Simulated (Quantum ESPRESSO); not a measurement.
# Calculated records

```xyz
8
Lattice="3.210 0.000 0.000 1.605 2.780 0.000 0.000 0.000 33.246" Properties=species:S:1:pos:R:3 subject="Work function and surface energy of Mg(0001) against thickness" method="plane-wave DFT, PBE, GBRV ultrasoft pseudopotentials (and 1 further level or step)" program="Quantum ESPRESSO 7.5" settings_of_one_run="cutoff 40 Ry, smearing, Marzari-Vanderbilt smearing, smearing width 0.02 Ry, SCF threshold 1.00e-7, metal on, maxstep 100, builder hcp0001, a 3.21, (2, 4, 6, 8) layers, vacuum 7.5, k 12, k2 12, c 5.21304, gbrv-pbe-1.5 potentials, 12×12×1 k-mesh, assume isolated esm, esm bc bc1" cost="2 runs, 12 min in all on 4 MPI ranks of Arm Neoverse V2, shared host (the runs of this entry)" notes="The slabs are cut from the bulk at the tabulated lattice constant and not relaxed; the surface energy comes from a straight line through the energies of all but the thinnest slab." work_function_of_the_thickest_slab_pbe_gbrv_ultrasoft="3.65 eV" unrelaxed_surface_energy_pbe_gbrv_ultrasoft="0.57 J/m²" work_function_of_the_thickest_slab_pbe_sg15_norm_conserving="3.65 eV" unrelaxed_surface_energy_pbe_sg15_norm_conserving="0.57 J/m²"
Mg    3.210    1.853    7.500
Mg    0.000    0.000   10.107
Mg    3.210    1.853   12.713
Mg    0.000    0.000   15.320
Mg    3.210    1.853   17.926
Mg    0.000    0.000   20.533
Mg    3.210    1.853   23.139
Mg    0.000    0.000   25.746
```

[Logs are printed without paths, hosts, clocks, repeated set-up lines and the standing remarks that a program may print on its own settings, such as how far it seeks lower states.]

[Hosts, paths, dates, database ids (printed as entryN), source tags and the programs' standing remarks are cut or masked in the printed files.]

[Maps of the electrostatic potential energy from the unnamed code leave out the sawtooth potential of an applied field or a dipole correction, so their vacuum need not be flat; planar profiles and work functions include it.]
